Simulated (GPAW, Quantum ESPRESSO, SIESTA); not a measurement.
## zincblende GaSb: electronic free energy of the static lattice less the lowest against volume, fitted and tested on a withheld row

System: zincblende GaSb, 1 Ga and 1 Sb in the cell, space group F-43m.

Method: Kohn-Sham DFT, PBE, GBRV 1.5 ultrasoft pseudopotentials, plane waves (Quantum ESPRESSO 7.5). Settings shared by all rows: setting pp gbrv-pbe-1.5, setting xc PBE, setting ecut 45, setting ecutrho 270, setting stress on, setting alpha 0.7, setting mix plain, setting width 0.01, setting sym 1, setting ε 1.00e-8, setting k (6, 6, 6), 6×6×6 k-mesh.

Each row is one run; the cell is scaled evenly and the fractional positions agree within 0.0002.

Results; the value marked ? is withheld (times on 2 MPI ranks of AMD EPYC 9B45 (Zen 5), shared host):

```csv
volume (Å³/atom),electronic free energy of the static lattice less the lowest (meV/atom),time
27.674,30.45,6.1 s
28.275,16.59,6.2 s
28.877,7.16,6.2 s
29.479,1.70,6 s
30.08,0.00,6.4 s
30.682,1.57,6.4 s
31.284,6.11,6.5 s
31.885,?,7 s
32.487,23.11,7.2 s
```

Fit the rows given and predict the electronic free energy of the static lattice less the lowest at volume = 31.885 Å³/atom.

**Law.** Energy against volume follows the Birch–Murnaghan form, which is a polynomial in the Eulerian strain: third order, a cubic in t = (V/30.08)^(−2/3) − 1. In symbols, E = c0 + c1 t + c2 t² + c3 t³, with electronic free energy of the static lattice less the lowest in meV/atom.

**Fit.** Least squares on 8 rows gives c0 = -0.0053039, c1 = 3.078, c2 = 9286.61 and c3 = -248.455.

```csv
volume (Å³/atom),t,computed,fit,computed − fit
27.674,0.057152,30.45,30.457,-0.007
28.275,0.042118,16.59,16.579,0.011
28.877,0.027584,7.16,7.140,0.020
29.479,0.013546,1.70,1.740,-0.040
30.08,0,0.00,-0.005,0.005
30.682,-0.013124,1.57,1.554,0.016
31.284,-0.025825,6.11,6.113,-0.003
32.487,-0.050025,23.11,23.112,-0.002
```

The slope vanishes at t = -1.66e-4, so the minimum lies at V = 30.08 × (1 + t)^(−3/2) = 30.09 Å³/atom. There B = V d²E/dV² = (4/9)(1 + t)² (d²E/dt²) / V = 43.9 GPa.

**Prediction.** At volume = 31.885 Å³/atom, t = -0.038105, so the law predicts 13.375 meV/atom. The computed value is 13.47 meV/atom, 0.095 above the prediction. The row lies between fitted rows, so this is an interpolation. The miss is 5.4 times the rms residual of the fit, 0.017.

[Logs are printed without paths, hosts, clocks, repeated set-up lines and the standing remarks that a program may print on its own settings, such as how far it seeks lower states.]

[Hosts, paths, dates, database ids (printed as entryN), source tags and the programs' standing remarks are cut or masked in the printed files.]
